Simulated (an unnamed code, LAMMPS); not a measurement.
# A ladder of settings on liquid hydrogen fluoride at 273 K (184 atoms), part 3 of 4

One fixed geometry of liquid hydrogen fluoride at 273 K (184 atoms) is solved on a ladder of settings. A setting counts as converged where the r.m.s. difference of forces stays under 1 % of the r.m.s. force.

unnamed code; Kohn-Sham DFT, PBE, PAW (set soft_2), plane waves.

The cell: 92 F and 92 H. The starting topology of bonds comes from the classical model. The Brillouin zone is sampled at Γ only, in a cell whose shortest periodic width is 15 Å.

So far. Step 6 (Charge +1 (smearing 0.025 eV, spin polarised)): Forces differ from the reference by 53 meV/Å r.m.s., 7.7 % of their size. It took 7.7 times the reference's time (shared host, so rough). The two runs also began from different starting densities, which bears on cycles and time. The charged cell sits on a uniform background, and 12 levels, counted over both spins, are partly filled, with a moment of 0.58 μB; smearing, self-interaction or a start without moments can each leave the charge so.

## Step 8: Spin polarised

Spin is switched on, but no starting moments are typed.

This step: Kohn-Sham DFT, PBE, PAW (set soft_2), plane waves (unnamed code).

Input file input.yaml:

```yaml
crystal:
  lattice:
    - [14.50261, 0.0, 0.0]
    - [0.0, 14.50261, 0.0]
    - [0.0, 0.0, 14.50261]
  atoms:
    [... the 184 atom lines of step 3 ...]
kpoints:
  mp_grid: { grid: [1, 1, 1] }
hamiltonian:
  xc: pbe
scf:
  occupations: { method: gaussian, width: 0.05 }
  lower_state_search: "off"
output:
  forces: true
  stress: true
  populations: true
  dos:
    method: { smearing: { sigma: 0.1 } }
    de: 0.1
    projected: { site_lists: { F: [F], H: [H] } }
  eigenvalues: true
magnetization:
  spin_polarized: true
```

Started as:

```bash
dft run input.yaml --threads 16 --pin off --max-ram 31232MiB --backend cpu --events-out ev --progress --plain --runs-dir out
```

Numbers of over 12 decimals in the logs are rounded to 6 here.

Log:

```text
[...]
Crystal: 184 atoms, lattice volume = 3050.272 Å³
Basis set: ecut = 420 eV, 59757 PW (Γ), exchange–correlation on 200×200×200 points (8 copies of the dense FFT grid, shifted against one another)
Bands: 552, of which v1, the nominal top of the filled ones, is band 368 counted from 1 (367 counted from 0)
Symmetry: 1 space group operations
[...]
k-points: 1
[...]
SCF iter   1: F=—  HF=-75879.014694 eV  |F-HF|=—  |Δ(HF+E_count)|=         —  Δρ=3.87e-2 (↑3.87e-2 ↓3.87e-2)  dr2=1.09e2  dr2_m=0.00e0  M=0.000 μB ∫|m|=0.000 μB  β_m=0.30  ethr=3.10e-3  ⟨swp⟩=6.0  Hψ=2301  notcnv=0  defer=66
[...]
SCF iter   3: F=—  HF=-75847.779166 eV  |F-HF|=—  |Δ(HF+E_count)|=    3.09e0  Δρ=7.61e-3 (↑7.61e-3 ↓7.61e-3)  dr2=1.88e0  dr2_m=0.00e0  M=0.000 μB ∫|m|=0.000 μB  β_m=0.66  ethr=2.53e-3  ⟨swp⟩=2.0  Hψ=658  notcnv=0  defer=177
[...]
SCF iter   9: F=—  HF=-75847.952678 eV  |F-HF|=—  |Δ(HF+E_count)|=   7.81e-8  Δρ=2.34e-6 (↑2.34e-6 ↓2.34e-6)  dr2=2.94e-7  dr2_m=0.00e0  M=0.000 μB ∫|m|=0.000 μB  β_m=0.67  ethr=3.79e-10  ⟨swp⟩=2.0  Hψ=740  notcnv=0  defer=177
SCF iter  10: F=-75847.952678 eV  HF=-75847.952678 eV  |F-HF|=2.36e-8  |Δ(HF+E_count)|=   4.22e-8  Δρ=8.28e-7 (↑8.28e-7 ↓8.28e-7)  dr2=4.02e-8  dr2_m=0.00e0  M=0.000 μB ∫|m|=0.000 μB  ethr=1.36e-11  ⟨swp⟩=16.0  Hψ=3939  notcnv=0
SCF 1 converged in 10 iterations: F = -75847.952678 eV  dr2 = 4.02e-8
[...]
SCF converged after 10 iterations
Magnetization: 0.0000 μB (368.0000 up, 368.0000 down)
Absolute magnetization: 0.0000 μB (∫|ρ↑−ρ↓|)
[...]
Per-site moments (μB) at R_I (Å): [(0.0, 0.398815), (0.0, 0.398815), (0.0, 0.389973), (0.0, 0.389973), (0.0, 0.393422), (0.0, 0.393422), (0.0, 0.407463), (0.0, 0.407463), [...]
Free energy (F): -75847.952678 eV
[...]
Internal energy: -75847.952678 eV  (E = F + TS)
E sigma→0 (E₀):  -75847.952678 eV
Fermi energy:    -2.332249 eV
[...]
Σ components = -75847.952678   (vs F -75847.952678, Δ=0.00e0)
--- Forces (eV/Å), atoms counted from 1 ---
  atom   1  F     -1.38074252     1.11900030    -1.01026422
  atom   2  H      0.64429688    -0.14620817     0.39674166
  atom   3  F      1.39611524    -0.19235481    -0.03578404
  atom   4  H     -1.04584192     0.02986266    -0.21281329
[...]
atom 184  H     -0.60820300    -0.41317259    -0.53541086
  max |Σ_I F_I| component: 1.51e-4 eV/Å
--- Stress (GPa, compression-positive) ---
        3.319532      -0.195474       0.251909
       -0.195474       2.668367      -0.340751
        0.251909      -0.340751       3.537231
  P = ⅓ Tr σ = 3.1750 GPa (31.750 kbar)
--- Band table (eV) ---
[...]
--- Löwdin populations: 184 sites ---
  site symbol       q [e]    m [muB]
     0      F      7.4488     0.0000
     1      H      0.5108     0.0000
     2      F      7.4216     0.0000
[...]
183      H      0.5049     0.0000
  spilling = 0.006742 (of n_electrons = 736.000000)
```

The job ended after 37 s (16 threads of Arm Neoverse N1, shared host; peak memory 5.1 GiB; 9 min of CPU time).

Keys that differ from the reference: magnetization.spin_polarized = true and scf.lower_state_search = "off".

Forces differ from the reference by 0.015 meV/Å r.m.s., 0.0022 % of their size. The run ended on the unpolarised solution; from a start without moments that doesn't show that none is preferred.

The run gave:

```yaml
free_energy: -75847.9527 eV
free_energy_per_atom: -412.2171 eV/atom
scf_cycles: 10
pressure: 3.175 GPa
r_m_s_force_component: 0.686 eV/Å
longest_force: 3.043 eV/Å
fermi_energy: -2.332 eV
spacing_of_highest_filled_and_lowest_empty_level: 7.152 eV
spilling_of_the_projection: 0.006742
```

Length of the force by element:

| element | coordination | atoms | mean length of the force (eV/Å) | spread | least | most |
| --- | --- | --- | --- | --- | --- | --- |
| F | all | 92 | 1.28 | 0.587 | 0.362 | 3.04 |
| H | all | 92 | 0.785 | 0.461 | 0.141 | 2.12 |

Löwdin charges by element (they lack the spilled electrons, 0.027 e an atom on average):

| element | coordination | atoms | mean charge (e) | spread | least | most |
| --- | --- | --- | --- | --- | --- | --- |
| F | all | 92 | -0.438 | 0.0199 | -0.491 | -0.394 |
| H | all | 92 | 0.492 | 0.0076 | 0.478 | 0.52 |

States in the cell by windows of 1 eV, zero at the Fermi level; the larger projections on atomic orbitals stand beside the total:

| from (eV) | to (eV) | total up | total down | F p | H s |
| --- | --- | --- | --- | --- | --- |
| -14 | -13 | 0.0 | 0.0 | 0.0 | 0.0 |
| -13 | -12 | 0.6 | 0.6 | 0.8 | 0.2 |
| -12 | -11 | 17.1 | 17.1 | 25.2 | 7.1 |
| -11 | -10 | 14.5 | 14.5 | 21.8 | 5.2 |
| -10 | -9 | 14.3 | 14.3 | 22.3 | 4.0 |
| -9 | -8 | 10.2 | 10.2 | 16.5 | 2.1 |
| -8 | -7 | 14.0 | 14.0 | 23.9 | 2.0 |
| -7 | -6 | 17.7 | 17.7 | 32.2 | 1.2 |
| -6 | -5 | 62.2 | 62.2 | 123.0 | 0.4 |
| -5 | -4 | 109.6 | 109.6 | 218.2 | 0.2 |
| -4 | -3 | 16.0 | 16.0 | 31.8 | 0.0 |
| -3 | 3 | 0.0 | 0.0 | 0.0 | 0.0 |
| 3 | 4 | 1.0 | 1.0 | 0.0 | 1.2 |
| 4 | 5 | 6.0 | 6.0 | 0.4 | 6.6 |

Between -26 and -14 eV lie 175 more states.

The levels nearest the highest filled one (over half full), pooled over k-points and spins:

| level less the highest filled one (eV) | occupation |
| --- | --- |
| -0.115 | 1 |
| -0.115 | 1 |
| -0.0657 | 1 |
| -0.0657 | 1 |
| 0 | 1 |
| 0 | 1 |
| 7.15 | 0 |
| 7.15 | 0 |
| 7.92 | 0 |
| 7.92 | 0 |
| 7.99 | 0 |
| 7.99 | 0 |

## Step 9: Functional r2SCAN (500 eV)

The meta-GGA r2SCAN uses the kinetic energy density as well as the density and its gradient. Besides, the cutoff goes from 420 to 500 eV.

This step: Kohn-Sham DFT, r2SCAN, PAW (set soft_2), plane waves (unnamed code).

input.yaml, the sections that differ from step 8:

```yaml
hamiltonian:
  xc: r2scan
scf:
  occupations: { method: gaussian, width: 0.05 }
output:
  forces: true
  stress: true
  populations: intrinsic
  dos:
    method: { smearing: { sigma: 0.15 } }
    de: 0.1
    projected: { site_lists: { F: [F], H: [H] } }
  eigenvalues: true
# crystal, kpoints: as in step 8
# magnetization: removed
```

Log:

```text
[...]
Crystal: 184 atoms, lattice volume = 3050.272 Å³
Basis set: ecut = 500 eV, 77605 PW (Γ), exchange–correlation on 432×432×432 points (64 copies of the dense FFT grid, shifted against one another)
Bands: 552, of which v1, the nominal top of the filled ones, is band 368 counted from 1 (367 counted from 0)
Symmetry: 1 space group operations
[...]
k-points: 1
[...]
SCF iter   1: F=—  HF=-75981.020115 eV  |F-HF|=—  |Δ(HF+E_count)|=         —  Δρ=8.35e-3  dr2=1.98e0  dr2_τ=6.33e0  ethr=1.77e-3  ⟨swp⟩=5.0  Hψ=2104  notcnv=0  defer=165
[...]
SCF iter   9: F=—  HF=-75980.917928 eV  |F-HF|=—  |Δ(HF+E_count)|=   5.73e-6  Δρ=2.36e-6  dr2=1.12e-7  dr2_τ=1.02e-8  ethr=1.36e-11  ⟨swp⟩=19.0  Hψ=4367  notcnv=0
SCF iter  10: F=-75980.917930 eV  HF=-75980.917930 eV  |F-HF|=1.63e-7  |Δ(HF+E_count)|=   1.36e-6  Δρ=5.86e-7  dr2=7.76e-9  dr2_τ=5.46e-10  ethr=1.36e-11  ⟨swp⟩=8.0  Hψ=2307  notcnv=0
SCF 1 converged in 10 iterations: F = -75980.917930 eV  dr2 = 7.76e-9
[...]
SCF converged after 10 iterations
Free energy (F): -75980.917930 eV
[...]
Internal energy: -75980.917930 eV  (E = F + TS)
E sigma→0 (E₀):  -75980.917930 eV
Fermi energy:    -2.399216 eV
[...]
Σ components = -75980.917930   (vs F -75980.917930, Δ=0.00e0)
--- Forces (eV/Å), atoms counted from 1 ---
  atom   1  F     -1.05990578     0.78540166    -0.84769168
  atom   2  H      0.35368436     0.12810593     0.22391173
  atom   3  F      0.97461836    -0.25085490    -0.23861367
  atom   4  H     -0.62195160     0.11010640     0.05786130
[...]
atom 184  H     -0.24632276    -0.30105947    -0.29067052
  max |Σ_I F_I| component: 4.61e-4 eV/Å
--- Stress (GPa, compression-positive) ---
        1.980995      -0.105155       0.195511
       -0.105154       1.463134      -0.207073
        0.195511      -0.207071       2.125855
  P = ⅓ Tr σ = 1.8567 GPa (18.567 kbar)
--- Band table (eV) ---
[...]
--- intrinsic populations: 184 sites ---
  site symbol       q [e]
     0      F      7.5077
     1      H      0.5079
     2      F      7.4805
[...]
183      H      0.5024
  spilling = 0.000000 (of n_electrons = 736.000000)
```

The job ended after 78 s (16 threads; peak memory 8.7 GiB; 20 min of CPU time).

Forces differ from the reference by 271 meV/Å r.m.s., 39 % of their size; the pressure by -1.3 GPa and the gap by +1.0 eV. It took 78 s and 10 cycles; the reference's time can't be set against it, since the two runs asked for unlike analyses.

## Step 10: Functional HSE06

HSE06 mixes in a quarter of exact exchange at short range, which counters self-interaction, at a higher cost.

This step: Kohn-Sham DFT, HSE06, PAW (set soft_2), plane waves (unnamed code).

input.yaml, the sections that differ from step 9:

```yaml
hamiltonian:
  xc: hse06
output:
  forces: true
  stress: true
  populations: true
  dos:
    method: { smearing: { sigma: 0.08 } }
    de: 0.1
    projected: { site_lists: { F: [F], H: [H] } }
  eigenvalues: true
# crystal, kpoints, scf: as in step 9
```

Log:

```text
Warning: output.stress: scf.convergence.dr2_threshold = 1e-7 eV (the SCF's general default) is looser than the 1.6e-9 eV advised for a printed stress (1e-10 eV for each atom of the cell: 184, of which 16 are counted). What an SCF threshold leaves in a stress goes as its square root, and in the free energy as the threshold itself, and one threshold admits the most on a small cell: [...]
Warning: output.stress: scf.exx.energy_threshold = 1e-6 eV is looser than the 1.6e-7 eV advised for a stress under a hybrid functional (1e-8 eV for each atom of the cell: 184, of which 16 are counted). Every SCF of the exchange loop can meet its threshold on dr2 while the loop round them stops early: [...]
[...]
Crystal: 184 atoms, lattice volume = 3050.272 Å³
Basis set: ecut = 420 eV, 59757 PW (Γ), exchange–correlation on 200×200×200 points (8 copies of the dense FFT grid, shifted against one another)
Bands: 552, of which v1, the nominal top of the filled ones, is band 368 counted from 1 (367 counted from 0)
Symmetry: 1 space group operations
[...]
k-points: 1
[...]
SCF iter   1: F=—  HF=-75848.008109 eV  |F-HF|=—  |Δ(HF+E_count)|=         —  Δρ=3.84e-3  dr2=4.08e-1  ethr=1.77e-3  ⟨swp⟩=13.0  Hψ=3782  notcnv=0  reapply=1
[...]
SCF iter   4: F=-75847.884186 eV  HF=-75847.884067 eV  |F-HF|=1.19e-4  |Δ(HF+E_count)|=   9.24e-4  Δρ=1.81e-4  dr2=5.15e-4  ethr=6.77e-8  ⟨swp⟩=4.0  Hψ=2335  notcnv=0  defer=2
SCF 1 stopped early in 4 iterations: F = -75847.884186 eV  dr2 = 5.15e-4
[...]
Exchange kernel: α = 0.2500, screened, ω = 0.2079 Å⁻¹, Wigner–Seitz truncation, v(0) = 1022.9915 eV·Å³, q-mesh 1×1×1, nearest image of the exchange supercell L = 14.50 Å, pair-density grid 72×72×72, without the augmentation charges, whose exchange is taken in its separable form (sized by the pseudopotential files, [...]
Frozen-core exchange: fock
SCF iter   1: F=—  HF=-75833.768589 eV  |F-HF|=—  |Δ(HF+E_count)|=         —  Δρ=5.81e-3  dr2=8.71e-1  ethr=7.00e-7  ⟨swp⟩=20.0  Hψ=3210  notcnv=3
[...]
SCF iter   6: F=—  HF=-75833.657022 eV  |F-HF|=—  |Δ(HF+E_count)|=   2.59e-3  Δρ=1.68e-4  dr2=4.94e-4  ethr=2.71e-9  ⟨swp⟩=7.0  Hψ=2181  notcnv=0  defer=3
SCF iter   7: F=-75833.656841 eV  HF=-75833.656843 eV  |F-HF|=1.77e-6  |Δ(HF+E_count)|=   1.79e-4  Δρ=1.75e-5  dr2=7.62e-6  ethr=2.71e-9  ⟨swp⟩=5.0  Hψ=1573  notcnv=0
SCF 2 stopped early in 7 iterations: F = -75833.656841 eV  dr2 = 7.62e-6
  Residual-converged pass: ⟨swp⟩=3.0  Hψ=924  notcnv=0  max |occ|·‖R‖ = 6.6e-6 eV (tolerance 6.7e-6 eV)  dr2=7.63e-6  dr2_onsite=2.43e-7  max |Δocc| = 0.0e0
[...]
hybrid outer 1: dexx = +2.189e-1 eV, tail = 3.56e-4 eV
[...]
Frozen-core exchange: fock
SCF iter   1: F=—  HF=-75833.659294 eV  |F-HF|=—  |Δ(HF+E_count)|=         —  Δρ=3.61e-5  dr2=1.93e-5  ethr=2.42e-7  ⟨swp⟩=20.0  Hψ=1773  notcnv=4
[...]
SCF iter   5: F=-75833.659292 eV  HF=-75833.659292 eV  |F-HF|=5.38e-10  |Δ(HF+E_count)|=   7.67e-9  Δρ=2.38e-7  dr2=1.96e-9  ethr=3.98e-12 (applied; sched 2.99e-12)  ⟨swp⟩=4.0  Hψ=1012  notcnv=0  defer=11
SCF 3 converged in 5 iterations: F = -75833.659292 eV  dr2 = 1.96e-9
[...]
hybrid outer 2: dexx = +3.989e-6 eV, tail = 9.34e-8 eV, Δε = 6.90e-4 eV (about 1.11e-5 eV left of the loop's levels), ΔF = 3.50e-3 eV/Å (tail 2.76e-4)
[...]
Frozen-core exchange: fock
SCF iter   1: F=—  HF=-75833.659293 eV  |F-HF|=—  |Δ(HF+E_count)|=         —  Δρ=9.66e-7  dr2=7.67e-9  ethr=6.34e-11  ⟨swp⟩=20.0  Hψ=1968  notcnv=11
[...]
SCF iter   2: F=-75833.659293 eV  HF=-75833.659293 eV  |F-HF|=3.78e-10  |Δ(HF+E_count)|=   1.35e-9  Δρ=1.73e-7  dr2=4.06e-10  ethr=3.93e-12 (applied; sched 1.03e-12)  ⟨swp⟩=3.0  Hψ=929  notcnv=0  defer=4
SCF 4 converged in 2 iterations: F = -75833.659293 eV  dr2 = 4.06e-10
[...]
hybrid SCF converged: 3 outer / 14 inner (+4 warm-up), last move |dexx| = 1.23e-9 eV, tail = 1.02e-9 eV
[...]
Free energy (F): -75833.659293 eV
Frozen-core exchange: fock
[...]
Internal energy: -75833.659293 eV  (E = F + TS)
E sigma→0 (E₀):  -75833.659293 eV
Fermi energy:    -3.031379 eV
[...]
Σ components = -75833.659293   (vs F -75833.659293, Δ=0.00e0)
--- Forces (eV/Å), atoms counted from 1 ---
  atom   1  F     -0.94832594     0.68024943    -0.78072001
  atom   2  H      0.24389363     0.23303904     0.17532373
  atom   3  F      0.81570098    -0.27916486    -0.30961276
  atom   4  H     -0.50267106     0.14508791     0.12677833
[...]
atom 184  H     -0.12803493    -0.26614170    -0.19233492
  max |Σ_I F_I| component: 1.80e-4 eV/Å
--- Stress (GPa, compression-positive) ---
        1.944795      -0.086624       0.180348
       -0.086623       1.482207      -0.128928
        0.180348      -0.128928       2.074449
  P = ⅓ Tr σ = 1.8338 GPa (18.338 kbar)
--- Band table (eV) ---
[...]
--- Löwdin populations: 184 sites ---
  site symbol       q [e]
     0      F      7.4655
     1      H      0.4967
     2      F      7.4371
[...]
183      H      0.4921
  spilling = 0.006546 (of n_electrons = 736.000000)
```

Elapsed: 12 min, on 16 threads; peak memory 12 GiB; 3.1 h of CPU time.

The program notes that the exchange threshold is loose for the stress and the SCF threshold is loose for the stress.

Forces differ from the reference by 361 meV/Å r.m.s., 53 % of their size; the pressure by -1.3 GPa and the gap by +2.2 eV. It took 12 min and 18 cycles; the reference's time can't be set against it, since the two runs asked for unlike analyses.

The run gave:

```
free energy                                      : -75833.6593 eV
free energy per atom                             : -412.1395 eV/atom
SCF cycles                                       : 18
pressure                                         : 1.834 GPa
r.m.s. force component                           : 0.6224 eV/Å
longest force                                    : 3.168 eV/Å
Fermi energy                                     : -3.031 eV
gap (highest filled to lowest empty level) : 9.351 eV
spilling of the projection                       : 0.006546
```

Length of the force by element:

| element | coordination | atoms | mean length of the force (eV/Å) | spread | least | most |
| --- | --- | --- | --- | --- | --- | --- |
| F | all | 92 | 1.13 | 0.558 | 0.173 | 3.17 |
| H | all | 92 | 0.759 | 0.403 | 0.131 | 2.34 |

Löwdin charges by element (they lack the spilled electrons, 0.026 e an atom on average):

| element | coordination | atoms | mean charge (e) | spread | least | most |
| --- | --- | --- | --- | --- | --- | --- |
| F | all | 92 | -0.454 | 0.0201 | -0.506 | -0.409 |
| H | all | 92 | 0.506 | 0.0072 | 0.493 | 0.532 |

Density of states as counts of states in windows of 1 eV (from the Fermi level), total and the larger projections:

| from (eV) | to (eV) | total | F p |
| --- | --- | --- | --- |
| -10 | -9 | 19.6 | 16.1 |
| -9 | -8 | 27.4 | 23.7 |
| -8 | -7 | 38.8 | 35.8 |
| -7 | -6 | 148.7 | 147.4 |
| -6 | -5 | 204.0 | 203.3 |
| -5 | -4 | 19.3 | 19.2 |
| -4 | 4 | 0.0 | 0.0 |
| 4 | 5 | 2.0 | 0.0 |

The curve was stored every 0.100 eV, coarse against its broadening of 0.08 eV, so these counts are rough.

Between -26 and -10 eV lie 94 more states.

The stored curve holds about 552 of the 736 electrons; the rest, give or take the few that broadening carries across the Fermi level, lie in deeper levels below its range.

The levels nearest the highest filled one (over half full), pooled over k-points and spins:

| level less the highest filled one (eV) | occupation |
| --- | --- |
| -0.177 | 2 |
| -0.156 | 2 |
| -0.114 | 2 |
| -0.0906 | 2 |
| -0.0549 | 2 |
| 0 | 2 |
| 9.35 | 0 |
| 10.1 | 0 |
| 10.2 | 0 |
| 10.2 | 0 |
| 10.3 | 0 |
| 10.3 | 0 |

## Step 11: Support functions medium

With localised support functions most steps grow linearly with size, though the diagonalisation grows faster unless the density matrix is cut; this run measures error and cost at this size. Besides, the program derives a nominal cutoff of 631 eV for this run, against the reference's 420.

This step: Kohn-Sham DFT, PBE, PAW (set soft_2), localised support functions (medium) (unnamed code).

Edit input.yaml of step 10 so:

```diff
@@ -10,5 +10,8 @@
 hamiltonian:
-  xc: hse06
+  xc: pbe
 scf:
   occupations: { method: gaussian, width: 0.05 }
+  eigensolver: { kind: { support_functions: { accuracy: medium } } }
+  mixing: { beta: 0.4 }
+  max_iter: 150
 output:
```

Log:

```text
[...]
Crystal: 184 atoms, lattice volume = 3050.272 Å³
Basis set: ecut = 631 eV, 109931 PW (Γ), exchange–correlation on 240×240×240 points (8 copies of the dense FFT grid, shifted against one another)
Bands: 442, of which v1, the nominal top of the filled ones, is band 368 counted from 1 (367 counted from 0)
Symmetry: 1 space group operations
k-points: 1
[...]
SCF iter   1: F=—  HF=-75822.048341 eV  |F-HF|=—  |Δ(HF+E_count)|=         —  Δρ=7.25e-2  dr2=8.45e1  ethr=1.00e-1
[...]
SCF iter  12: F=—  HF=-75849.268997 eV  |F-HF|=—  |Δ(HF+E_count)|=   2.17e-3  Δρ=1.51e-5  dr2=3.72e-6  ethr=1.84e-9  κ⁻¹=2.2e-7(r=7)
SCF iter  13: F=-75849.270660 eV  HF=-75849.270660 eV  |F-HF|=2.07e-7  |Δ(HF+E_count)|=   1.66e-3  Δρ=4.92e-6  dr2=4.60e-7  ethr=5.06e-10
SCF 1 converged in 13 iterations: F = -75849.287712 eV  dr2 = 4.60e-7
[...]
SCF converged after 13 iterations
[...]
Free energy (F): -75849.287712 eV
[...]
Internal energy: -75849.287712 eV  (E = F + TS)
E sigma→0 (E₀):  -75849.287712 eV
Fermi energy:    -2.332414 eV
[...]
Σ components = -75849.287712   (vs F -75849.287712, Δ=0.00e0)
--- Forces (eV/Å), atoms counted from 1 ---
  atom   1  F     -1.35962542     1.10093800    -0.99531187
  atom   2  H      0.62786605    -0.13024267     0.38605751
  atom   3  F      1.36879717    -0.19796624    -0.05421270
  atom   4  H     -1.01757051     0.03623327    -0.19397411
[...]
atom 184  H     -0.58304146    -0.40692284    -0.51893744
  max |Σ_I F_I| component: 4.25e-3 eV/Å
--- Stress (GPa, compression-positive) ---
        3.266112      -0.191000       0.248015
       -0.191000       2.623636      -0.330929
        0.248016      -0.330930       3.480300
  P = ⅓ Tr σ = 3.1233 GPa (31.233 kbar)
--- Band table (eV) ---
[...]
--- Löwdin populations: 184 sites ---
  site symbol       q [e]
     0      F      7.4481
     1      H      0.5112
     2      F      7.4208
[...]
183      H      0.5054
  spilling = 0.006774 (of n_electrons = 736.000000)
[...]
```

Elapsed: 2.4 min, on 16 threads; peak memory 7.1 GiB.

Keys that differ from the reference: support_functions.accuracy = "medium", scf.max_iter = 150 and scf.mixing.beta = 0.4.

Forces differ from the reference by 16 meV/Å r.m.s., 2.3 % of their size, over a tolerance of 1 %; the energy by -7.3 meV/atom and the pressure by -0.052 GPa. It took 2.4 min and 13 cycles; the reference's time can't be set against it, since the two runs asked for unlike analyses. The two runs also began from different starting densities, which bears on cycles and time.

[end of part 3 of 4]

[Logs are printed without paths, hosts, clocks, repeated set-up lines and the standing remarks that a program may print on its own settings, such as how far it seeks lower states.]

[Hosts, paths, dates, database ids (printed as entryN), source tags and the programs' standing remarks are cut or masked in the printed files.]
